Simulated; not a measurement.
# Stack of Al2SSe under WSi2As4, upper layer turned by 180° in a perpendicular field, part 2 of 3

What dipole does a perpendicular field induce in the stack of Al2SSe under WSi2As4, upper layer turned by 180°, and does the gap follow? A positive field points along +c.

Plane-wave DFT, PBE-D3(BJ), built-in PAW (the session's first sound run).

So far. Step 2 (Relaxation): The lattice constant a goes from 3.660 to 3.585 Å.

**3. Atoms held, field 0, start network**

A sawtooth potential applies the field, turning back in the middle of the vacuum. With the dipole correction the typed value is the field outside the slab. The induced dipole is small, so the SCF threshold is tight.

The cell differs from the one that the last finished run ended in (c 64.206 → 36.512 Å).

input.yaml

```yaml
crystal:
  lattice:
    - [3.5845234335, 0.0, 0.0]
    - [-1.7922617168, 3.1042883539, 0.0]
    - [0.0, 0.0, 36.511677783]
  atoms:
    - { symbol: Se, position: [0.3333333333, 0.6666666667, 0.2464964786] }
    - { symbol: Al, position: [0.0, 0.0, 0.2805552744] }
    - { symbol: Al, position: [0.0, 0.0, 0.3509515034] }
    - { symbol: S, position: [0.3333333333, 0.6666666667, 0.3798686576] }
    - { symbol: As, position: [0.3333333333, 0.6666666667, 0.481889431] }
    - { symbol: Si, position: [0.0, 0.0, 0.5125410195] }
    - { symbol: As, position: [0.0, 0.0, 0.5767533402] }
    - { symbol: W, position: [0.3333333333, 0.6666666667, 0.6176798191] }
    - { symbol: As, position: [0.0, 0.0, 0.6586046457] }
    - { symbol: Si, position: [0.0, 0.0, 0.7228410305] }
    - { symbol: As, position: [0.3333333333, 0.6666666667, 0.7535035214] }
kpoints:
  mp_grid: { grid: [18, 18, 1] }
  band_path:
    path: [[0, 0, 0], [0.5, 0, 0], [0.33333333, 0.33333333, 0], [0, 0, 0]]
    npoints: 16
hamiltonian:
  xc: pbe
  dispersion: d3bj
scf:
  occupations: { method: fermi_dirac, width: 0.02585 }
  convergence: { dr2_threshold: 1.0e-10 }
efield:
  axis: 3
  dipole_correction: true
  ramp_position: 0.97
  ramp_width: 0.06
  amplitude: 0
output:
  dos: { projected: true, e_range: [-6, 5] }
  bader: true
  write_potential: true
  write_density: true
  volumetric_format: npy
  elf: true
```

Started as:

```bash
$ dft run input.yaml --threads 4 --pin off --max-ram 12288MiB --backend cpu --events-out ev --progress --plain --runs-dir out
```

Numbers of over 12 decimals in the logs are rounded to 6 here.

The program printed:

```text
[...]
Crystal: 11 atoms, lattice volume = 406.280 Å³
Basis set: ecut = 420 eV, 7797 PW (Γ)
Bands: 66, of which v1, the nominal top of the filled ones, is band 55 counted from 1 (54 counted from 0)
Symmetry: 6 space group operations
[...]
k-points: 37 of 324 (time reversal used)
[...]
SCF iter   1: F=—  HF=-38534.118905 eV  |F-HF|=—  |Δ(HF+E_count)|=         —  Δρ=3.88e-3  dr2=6.45e-1  ethr=1.77e-3  p=0.023 e·Å  D=1.01e-2 V/Å  ΔV_dip=-0.37 eV  dr2_dipole=5.68e-3  V_vac-E_F(+/−)=4.95/5.33 eV  ⟨swp⟩=8.4  Hψ=10270  notcnv=0  defer=4
efield: sawtooth ramp at fractional position 0.9700 (set: `efield.ramp_position`, or a place that a band, a saddle search or an elastic batch's reference lends), width 0.0600; the density the first Hamiltonian is built on has a dipole p = 0.023 e·Å; the dipole correction subtracts the counter field D = 1.01e-2 V/Å, which shifts the + side's vacuum level by -0.37 eV against the − side's; the planar-averaged density in the ramp window peaks in size at 1.4e-5 e/Å³
[...]
SCF iter   2: F=—  HF=-38534.098580 eV  |F-HF|=—  |Δ(HF+E_count)|=   2.03e-2  Δρ=3.88e-3  dr2=4.14e-1  ethr=5.86e-4  p=-0.006 e·Å  D=-2.53e-3 V/Å  ΔV_dip=0.09 eV  dr2_dipole=1.32e-3  V_vac-E_F(+/−)=4.28/4.19 eV  ⟨swp⟩=3.2  Hψ=3428  notcnv=0  defer=155
[...]
SCF iter  14: F=-38534.060952 eV  HF=-38534.060952 eV  |F-HF|=1.38e-10  |Δ(HF+E_count)|=  3.64e-11  Δρ=4.92e-8  dr2=3.48e-11  ethr=1.00e-12  p=-0.009 e·Å  D=-3.89e-3 V/Å  ΔV_dip=0.14 eV  dr2_dipole=5.94e-13  V_vac-E_F(+/−)=4.48/4.34 eV  ⟨swp⟩=11.8  Hψ=8105  notcnv=0
SCF 1 converged in 14 iterations: F = -38534.060952 eV  dr2 = 3.48e-11
[...]
NSCF: frozen V_eff on 49 k-points
efield: sawtooth ramp at fractional position 0.9700 (kept from the solve that this one continues, or follows in the run), width 0.0600; the density the first Hamiltonian is built on has a dipole p = -0.009 e·Å; the dipole correction subtracts the counter field D = -3.89e-3 V/Å, which shifts the + side's vacuum level by +0.14 eV against the − side's; the planar-averaged density in the ramp window peaks in size at 6.8e-6 e/Å³
[...]
SCF converged after 14 iterations
Free energy (F): -38534.060952 eV
[...]
Internal energy: -38534.060952 eV  (E = F + TS)
E sigma→0 (E₀):  -38534.060952 eV
Entropy (-TS):   -0.000000 eV (-0.000 meV/atom)
Fermi energy:    3.307775 eV
Dipole field:    D = -0.003886 V/Å  (p = -0.008725 e·Å, saw-weighted, corrected)
Work function:   Φ+ = 4.4844 eV   Φ− = 4.3425 eV
Levels:          The Fermi level and band energies are counted from a zero that moves with the ramp; work functions are not
[...]
--- Band table (eV; the first three rows and the last of 37) ---
  k-point 0: bands = [... 51 lower, 2.3392, 2.4235, 2.4235, 2.7977, 5.1241, 5.5885, 5.6328, 5.7271, ... 7 higher]
  k-point 1: bands = [... 51 lower, 2.1941, 2.2459, 2.3380, 2.8120, 5.2933, 5.5604, 5.6786, 5.8182, ... 7 higher]
  k-point 2: bands = [... 51 lower, 2.0082, 2.0790, 2.1196, 2.7612, 5.2435, 5.2878, 5.7153, 6.0014, ... 7 higher]
  k-point 36: bands = [... 51 lower, 0.8438, 1.1766, 1.9337, 2.9760, 3.6505, 3.7283, 4.1511, 4.5764, ... 7 higher]
--- Bader charges: 11 sites ---
  site symbol  charge [e]  shift [e] shared [e]
     0     Se     -1.4427     0.0002    -1.4427
     1     Al      1.7362     0.0098     1.5720
     2     Al      1.5145     0.0027     1.4000
     3      S     -1.5316     0.0000    -1.5339
     4     As     -0.7747     0.0093    -0.7747
     5     Si      1.0726     0.0129     1.0726
     6     As     -0.7176     0.0031    -0.7176
     7      W      0.8487     0.0009     0.8487
     8     As     -0.7167     0.0030    -0.7167
     9     Si      1.0714     0.0127     1.0714
    10     As     -0.7791     0.0093    -0.7791
  maxima off the nuclei: 1, with 0.2810 electrons
  on the straight line to a nucleus their density falls by 5.3e-4 of itself; PAW files or a low cutoff
  can make one that falls by little (a run on other files and one at a higher cutoff tell): if they did, read the shared
  charge, to which what the maxima have on the atom's side is counted
  estimated error of the sums over rays = 7.8e-4 e
```

Wall time 70 s (4 threads of Intel Xeon Platinum 8488C (Sapphire Rapids), shared host); peak memory 1.7 GiB; 4.6 min of CPU time.

This step gave:

| Quantity | Value |
| --- | --- |
| dipole along the normal | -0.008725 e·Å |
| gap along the path | 0.6745 eV |
| smallest direct gap along the path | 0.6745 eV |
| step between the vacuum levels | 0.1419 eV |
| ionisation energy, upper face | 4.816 eV |
| electron affinity, upper face | 4.142 eV |
| ionisation energy, lower face | 4.674 eV |
| gap, the smaller of path and mesh | 0.6745 eV |

Running mean over a fixed 2.8 Å (it still follows the layers) of the planar mean; the ramp of the sawtooth is left out. The electron's electrostatic potential energy less the Fermi level by z:

z (Å), electron's electrostatic potential energy less the Fermi level (eV) and a bar from the least value:
```
        4       4.34 ##############################
        5       4.34 ##############################
        6       4.30 ##############################
        7       3.43 ###########################
        8       0.25 ####################
        9      -3.45 ###########
       10      -4.35 ########
       11      -2.59 #############
       12      -2.79 ############
       13      -5.25 ######
       14      -3.94 #########
       15       0.03 ###################
       16       1.88 ########################
       17      -1.35 ################
       18      -5.49 ######
       19      -4.77 #######
       20      -2.74 ############
       21      -3.62 ##########
       22      -7.61 
       23      -7.75 
       24      -4.15 #########
       25      -2.49 #############
       26      -4.70 #######
       27      -5.57 #####
       28      -1.85 ##############
       29       2.19 ########################
       30       4.23 #############################
       31       4.47 ##############################
       32       4.48 ##############################
       33       4.48 ##############################
```

The density of states has structure finer than the step of the table below, so its rows give means over 0.25 eV, whole bins alone (the curve runs from -6 to 2.33 eV). Peaks (eV: height): -4.790: 10.5, -4.680: 11.5, -3.110: 11.1, -2.440: 10.6, -2.140: 13.4, -1.810: 12.1, -1.730: 11.0.

Table of density of states by energy, zero at the Fermi level of the run, which the smearing sets inside the gap; means over each step:

```
energy (eV)  density of states (states/eV a cell)
      -5.75                                  2.25
      -5.50                                  3.99
      -5.25                                  6.33
      -5.00                                  7.08
      -4.75                                  7.49
      -4.50                                  5.84
      -4.25                                  5.62
      -4.00                                  7.57
      -3.75                                  7.76
      -3.50                                  6.94
      -3.25                                  6.67
      -3.00                                  7.58
      -2.75                                  7.74
      -2.50                                  8.38
      -2.25                                  8.56
      -2.00                                  9.10
      -1.75                                  8.51
      -1.50                                  4.03
      -1.25                                  3.02
      -1.00                                  3.94
      -0.75                                  1.81
      -0.50                                  1.12
      -0.25                                0.0297
       0.00                                     0
       0.25                                0.0264
       0.50                                  2.36
       0.75                                  3.25
       1.00                                  3.93
       1.25                                  5.28
       1.50                                  6.63
       1.75                                  5.69
       2.00                                  6.66
```

Projected DOS per atom over height of the atomic layer and energy from the Fermi level. Layers: Se Al Al S As Si As W As Si As from below.

Ten even steps from '0' (0.00 states/eV) to '9' (2.44 states/eV), each cell a mean:
```
01202224222
00102216122
00002219122
01101105010
11210002000
00000000000
00000000000
00000002000
00000016100
00001015101
21123134212
31114146415
32213134313
30004234324
51023222223
61052122211
51172112112
20161112111
31151223321
31251132311
00011122211
00010000000
```
Columns: height of the atomic layer (Å) from 9 to 27.5 (not evenly spaced); rows upwards: energy from the Fermi level (eV) from -5.96 to 2.32.

Electronic bands along the path, in eV, zero at the Fermi level of the run, which the smearing sets inside the gap:

```
  point  band 52  band 53  band 54  band 55  band 56  band 57  band 58  band 59
      Γ    -0.97    -0.88    -0.88    -0.51     1.82     2.28     2.33     2.42
halfway    -1.87    -1.87    -1.60    -1.04     1.28     1.45     1.65     1.92
      M    -2.44    -2.24    -1.58    -1.01     0.39     1.11     1.14     1.30
halfway    -2.49    -2.21    -1.71    -0.80     0.65     0.74     1.10     1.66
      K    -2.46    -2.13    -1.37    -0.33     0.34     0.42     0.84     1.27
halfway    -2.06    -1.77    -1.59    -1.07     1.48     1.64     1.91     2.02
      Γ    -0.97    -0.88    -0.88    -0.51     1.82     2.28     2.33     2.42
```

Valence density in the ca plane at fractional y = 0.667, with atoms of Se and S and As and W within 0.2 Å of it. It is the smooth field of the valence electrons, not physical close to the nuclei.

Values in e/Å³, 5 rows by 16 columns, each cell a mean:
```
 0  0  0  0  0  0  0  0  0  0  0  0  0  0  0  0
 0  0  0  0  0  0  0  0  0  0  0  0  0  0  0  0
 0  0  0  5  3  0  0  0  1  1  0  0  6  1  0  0
 0  0  0 11  6  0  0  0  1  1  0  1 14  1  0  0
 0  0  0  1  1  0  0  0  1  0  0  0  1  0  0  0
```
Columns run along c (16.0 Å, from fractional 0.15 to 0.58 of the cell), rows up along a (3.6 Å). Atoms in or near the plane, at fractional coordinates: Se at (0.25, 0.33), S at (0.38, 0.33), As at (0.48, 0.33).

Electrostatic potential energy in the ca plane at fractional y = 0.667, with atoms of Se and S and As and W within 0.2 Å of it. With pseudopotentials it is smooth inside the atoms' cores, unlike the true potential.

Values in eV, 5 rows by 16 columns, each cell a mean:
```
  8   8   7   6   1  -1   4  -2   1   6   7   7   4  -2   2   1
  8   8   7   2   0   1   4   1   0   4   7   5  -1   0   4   3
  8   8   5 -12 -11   4   6   3 -18  -9   7  -1  -4  -4   6   6
  8   8   4 -10 -11   4   6   2 -21 -12   7  -3   4  -6   6   7
  8   8   6  -5  -5   3   5   2  -6   1   7   3  -7   0   5   5
```
Columns run along c (16.0 Å, from fractional 0.15 to 0.58 of the cell; values clipped at the 3rd and 97th percentile), rows up along a (3.6 Å). Atoms in or near the plane, at fractional coordinates: Se at (0.25, 0.33), S at (0.38, 0.33), As at (0.48, 0.33).

ELF in the ca plane at fractional y = 0.667, with atoms of Se and S and As and W within 0.2 Å of it. It is the smooth field of the valence electrons, not physical close to the nuclei.

Values, 5 rows by 16 columns, each cell a mean:
```
0.35 0.69 0.38 0.33 0.15 0.02 0.08 0.29 0.57 0.42 0.51 0.60 0.36 0.59 0.53 0.41
0.45 0.47 0.38 0.65 0.52 0.10 0.34 0.54 0.66 0.34 0.44 0.54 0.27 0.52 0.48 0.31
0.47 0.09 0.37 0.69 0.79 0.33 0.69 0.50 0.53 0.17 0.21 0.36 0.56 0.38 0.24 0.13
0.45 0.05 0.37 0.53 0.71 0.37 0.72 0.38 0.45 0.15 0.16 0.37 0.48 0.41 0.19 0.11
0.49 0.27 0.38 0.79 0.75 0.20 0.54 0.63 0.66 0.27 0.35 0.45 0.36 0.43 0.39 0.23
```
Columns run along c (16.0 Å, from fractional 0.28 to 0.72 of the cell), rows up along a (3.6 Å). Atoms in or near the plane, at fractional coordinates: S at (0.38, 0.33), As at (0.48, 0.33), W at (0.62, 0.33).

The gap is 0.67 eV, with the valence edge 4.82 eV and the conduction edge 4.14 eV under the upper vacuum level. Spin-orbit coupling, left out in this run, matters for the bands of elements this heavy.

**4. Single point, field 0.03 V/Å**

input.yaml, as its differences from that of step 3:

```diff
@@ -33,6 +33,4 @@
   ramp_width: 0.06
-  amplitude: 0
+  amplitude: 0.03
 output:
-  dos: { projected: true, e_range: [-6, 5] }
-  bader: true
   write_potential: true
@@ -40,2 +38 @@
   volumetric_format: npy
-  elf: true
```

The program printed:

```text
[...]
Crystal: 11 atoms, lattice volume = 406.280 Å³
Basis set: ecut = 420 eV, 7797 PW (Γ)
Bands: 66, of which v1, the nominal top of the filled ones, is band 55 counted from 1 (54 counted from 0)
Symmetry: 6 space group operations
[...]
k-points: 37 of 324 (time reversal used)
[...]
k-point 0: bands = [... 51 lower, 2.3607, 2.4497, 2.4497, 2.8204, 5.0974, 5.6116, 5.6567, 5.7504, ... 7 higher]
  k-point 1: bands = [... 51 lower, 2.2182, 2.2676, 2.3639, 2.8348, 5.2677, 5.5847, 5.7007, 5.8415, ... 7 higher]
  k-point 2: bands = [... 51 lower, 2.0305, 2.1009, 2.1451, 2.7841, 5.2653, 5.3112, 5.6897, 6.0240, ... 7 higher]
  k-point 36: bands = [... 51 lower, 0.8131, 1.1994, 1.9569, 2.9996, 3.6200, 3.7519, 4.1746, 4.5996, ... 7 higher]
[key lines of the parts left out:]
SCF converged after 16 iterations
Free energy (F): -38534.061206 eV
Fermi energy:    3.305105 eV
Dipole field:    D = 0.011442 V/Å  (p = 0.025690 e·Å, saw-weighted, corrected)
```

The job ended after 40 s (4 threads; peak memory 1.6 GiB).

The dipole is 0.0257 e·Å, 0.0344 e·Å from its value without field, and the gap 0.620 eV.

**5. Single point, field -0.03 V/Å**

input.yaml, as its differences from that of step 4:

```diff
@@ -33,3 +33,3 @@
   ramp_width: 0.06
-  amplitude: 0.03
+  amplitude: -0.03
 output:
```

The program printed:

```text
[...]
Crystal: 11 atoms, lattice volume = 406.280 Å³
Basis set: ecut = 420 eV, 7797 PW (Γ)
Bands: 66, of which v1, the nominal top of the filled ones, is band 55 counted from 1 (54 counted from 0)
Symmetry: 6 space group operations
[...]
k-points: 37 of 324 (time reversal used)
[...]
k-point 0: bands = [... 51 lower, 2.3165, 2.3984, 2.3984, 2.7751, 5.1504, 5.5619, 5.6124, 5.7034, ... 7 higher]
  k-point 1: bands = [... 51 lower, 2.1701, 2.2231, 2.3130, 2.7892, 5.3180, 5.5355, 5.6575, 5.7946, ... 7 higher]
  k-point 2: bands = [... 51 lower, 1.9851, 2.0573, 2.0949, 2.7383, 5.2191, 5.2660, 5.7409, 5.9781, ... 7 higher]
  k-point 36: bands = [... 51 lower, 0.8744, 1.1538, 1.9105, 2.9523, 3.6811, 3.7046, 4.1275, 4.5529, ... 7 higher]
[key lines of the parts left out:]
SCF converged after 17 iterations
Free energy (F): -38534.061730 eV
Fermi energy:    3.307011 eV
Dipole field:    D = -0.019204 V/Å  (p = -0.043119 e·Å, saw-weighted, corrected)
```

Run time: 41 s. Hardware: 4 threads; peak memory 1.6 GiB.

The dipole is -0.0431 e·Å, -0.0344 e·Å from its value without field, and the gap 0.729 eV.

**6. Atoms held, field 0.15 V/Å**

input.yaml, as its differences from that of step 5:

```diff
@@ -31,5 +31,5 @@
   dipole_correction: true
-  ramp_position: 0.97
-  ramp_width: 0.06
-  amplitude: -0.03
+  ramp_position: 0.9696
+  ramp_width: 0.0605
+  amplitude: 0.15
 output:
```

The program printed:

```text
[...]
Crystal: 11 atoms, lattice volume = 406.280 Å³
Basis set: ecut = 420 eV, 7797 PW (Γ)
Bands: 66, of which v1, the nominal top of the filled ones, is band 55 counted from 1 (54 counted from 0)
Symmetry: 6 space group operations
[...]
k-points: 37 of 324 (time reversal used)
[...]
k-point 0: bands = [... 51 lower, 2.4380, 2.5613, 2.5613, 2.9112, 4.9872, 5.6815, 5.7735, 5.8408, ... 7 higher]
  k-point 1: bands = [... 51 lower, 2.3152, 2.3464, 2.4742, 2.9262, 5.1592, 5.6751, 5.7952, 5.9314, ... 7 higher]
  k-point 2: bands = [... 51 lower, 2.1125, 2.1896, 2.2524, 2.8759, 5.3285, 5.4147, 5.5952, 6.1092, ... 7 higher]
  k-point 36: bands = [... 51 lower, 0.6912, 1.2896, 2.0506, 3.0928, 3.4983, 3.8453, 4.2672, 4.6907, ... 7 higher]
[key lines of the parts left out:]
SCF converged after 22 iterations
Free energy (F): -38534.072550 eV
Fermi energy:    3.291649 eV
Dipole field:    D = 0.072787 V/Å  (p = 0.163424 e·Å, saw-weighted, corrected)
```

The job ended after 47 s (4 threads; peak memory 1.6 GiB; 3.1 min of CPU time).

The dipole is 0.163 e·Å, 0.172 e·Å from its value without field, and the gap 0.406 eV.

**7. Atoms held, field 0.25 V/Å**

input.yaml, as its differences from that of step 6:

```diff
@@ -33,3 +33,3 @@
   ramp_width: 0.0605
-  amplitude: 0.15
+  amplitude: 0.25
 output:
```

The program printed:

```text
[...]
Crystal: 11 atoms, lattice volume = 406.280 Å³
Basis set: ecut = 420 eV, 7797 PW (Γ)
Bands: 66, of which v1, the nominal top of the filled ones, is band 55 counted from 1 (54 counted from 0)
Symmetry: 6 space group operations
[...]
k-points: 37 of 324 (time reversal used)
[...]
k-point 0: bands = [... 51 lower, 2.4942, 2.6551, 2.6551, 2.9840, 4.8934, 5.7255, 5.7870, 5.8736, ... 7 higher]
  k-point 1: bands = [... 51 lower, 2.3939, 2.4036, 2.5670, 2.9994, 5.0647, 5.7404, 5.8756, 5.9575, ... 7 higher]
  k-point 2: bands = [... 51 lower, 2.1724, 2.2607, 2.3429, 2.9492, 5.3389, 5.4877, 5.5574, 6.1100, ... 7 higher]
  k-point 36: bands = [... 51 lower, 0.5932, 1.3608, 2.1266, 3.1657, 3.4004, 3.9187, 4.3397, 4.7615, ... 7 higher]
[key lines of the parts left out:]
SCF converged after 21 iterations
Free energy (F): -38534.094647 eV
Fermi energy:    3.279477 eV
Dipole field:    D = 0.124133 V/Å  (p = 0.278710 e·Å, saw-weighted, corrected)
```

Wall time 45 s (4 threads); peak memory 1.6 GiB.

The dipole is 0.279 e·Å, 0.287 e·Å from its value without field, and the gap 0.235 eV.

**8. Single point, field -0.25 V/Å**

input.yaml, as its differences from that of step 7:

```diff
@@ -33,4 +33,6 @@
   ramp_width: 0.0605
-  amplitude: 0.25
+  amplitude: -0.25
 output:
+  dos: { projected: true, e_range: [-6, 5] }
+  bader: true
   write_potential: true
@@ -38 +40,2 @@
   volumetric_format: npy
+  elf: true
```

The program printed:

```text
[...]
Crystal: 11 atoms, lattice volume = 406.280 Å³
Basis set: ecut = 420 eV, 7797 PW (Γ)
Bands: 66, of which v1, the nominal top of the filled ones, is band 55 counted from 1 (54 counted from 0)
Symmetry: 6 space group operations
[...]
k-points: 37 of 324 (time reversal used)
[...]
5     Si      1.0703     0.0129     1.0703
     6     As     -0.7206     0.0033    -0.7206
     7      W      0.8487     0.0009     0.8487
     8     As     -0.7131     0.0028    -0.7131
     9     Si      1.0735     0.0127     1.0735
    10     As     -0.7999     0.0095    -0.7999
  maxima off the nuclei: 1, with 0.2650 electrons
[...]
charge, to which what the maxima have on the atom's side is counted
  estimated error of the sums over rays = 7.6e-4 e
[key lines of the parts left out:]
SCF converged after 16 iterations
Free energy (F): -38534.098967 eV
Fermi energy:    3.145675 eV
Dipole field:    D = -0.131575 V/Å  (p = -0.295417 e·Å, saw-weighted, corrected)
```

The job ended after 71 s (4 threads; peak memory 1.7 GiB).

The dipole is -0.295 e·Å, -0.287 e·Å from its value without field, and the gap 0.752 eV.

(Continued in part 3 of 3.)

[Logs are printed without paths, hosts, clocks, repeated set-up lines and the standing remarks that a program may print on its own settings, such as how far it seeks lower states.]

[Hosts, paths, dates, database ids (printed as entryN), source tags and the programs' standing remarks are cut or masked in the printed files.]

[Maps of the electrostatic potential energy from the program leave out the sawtooth potential of an applied field or a dipole correction, so their vacuum need not be flat; planar profiles and work functions include it.]

[The density of states shown here was stored with 400 of the rows of the run's finer table, so its peaks can read low, often by over a quarter, or be missed, and its means over a window can be off by a tenth or more.]
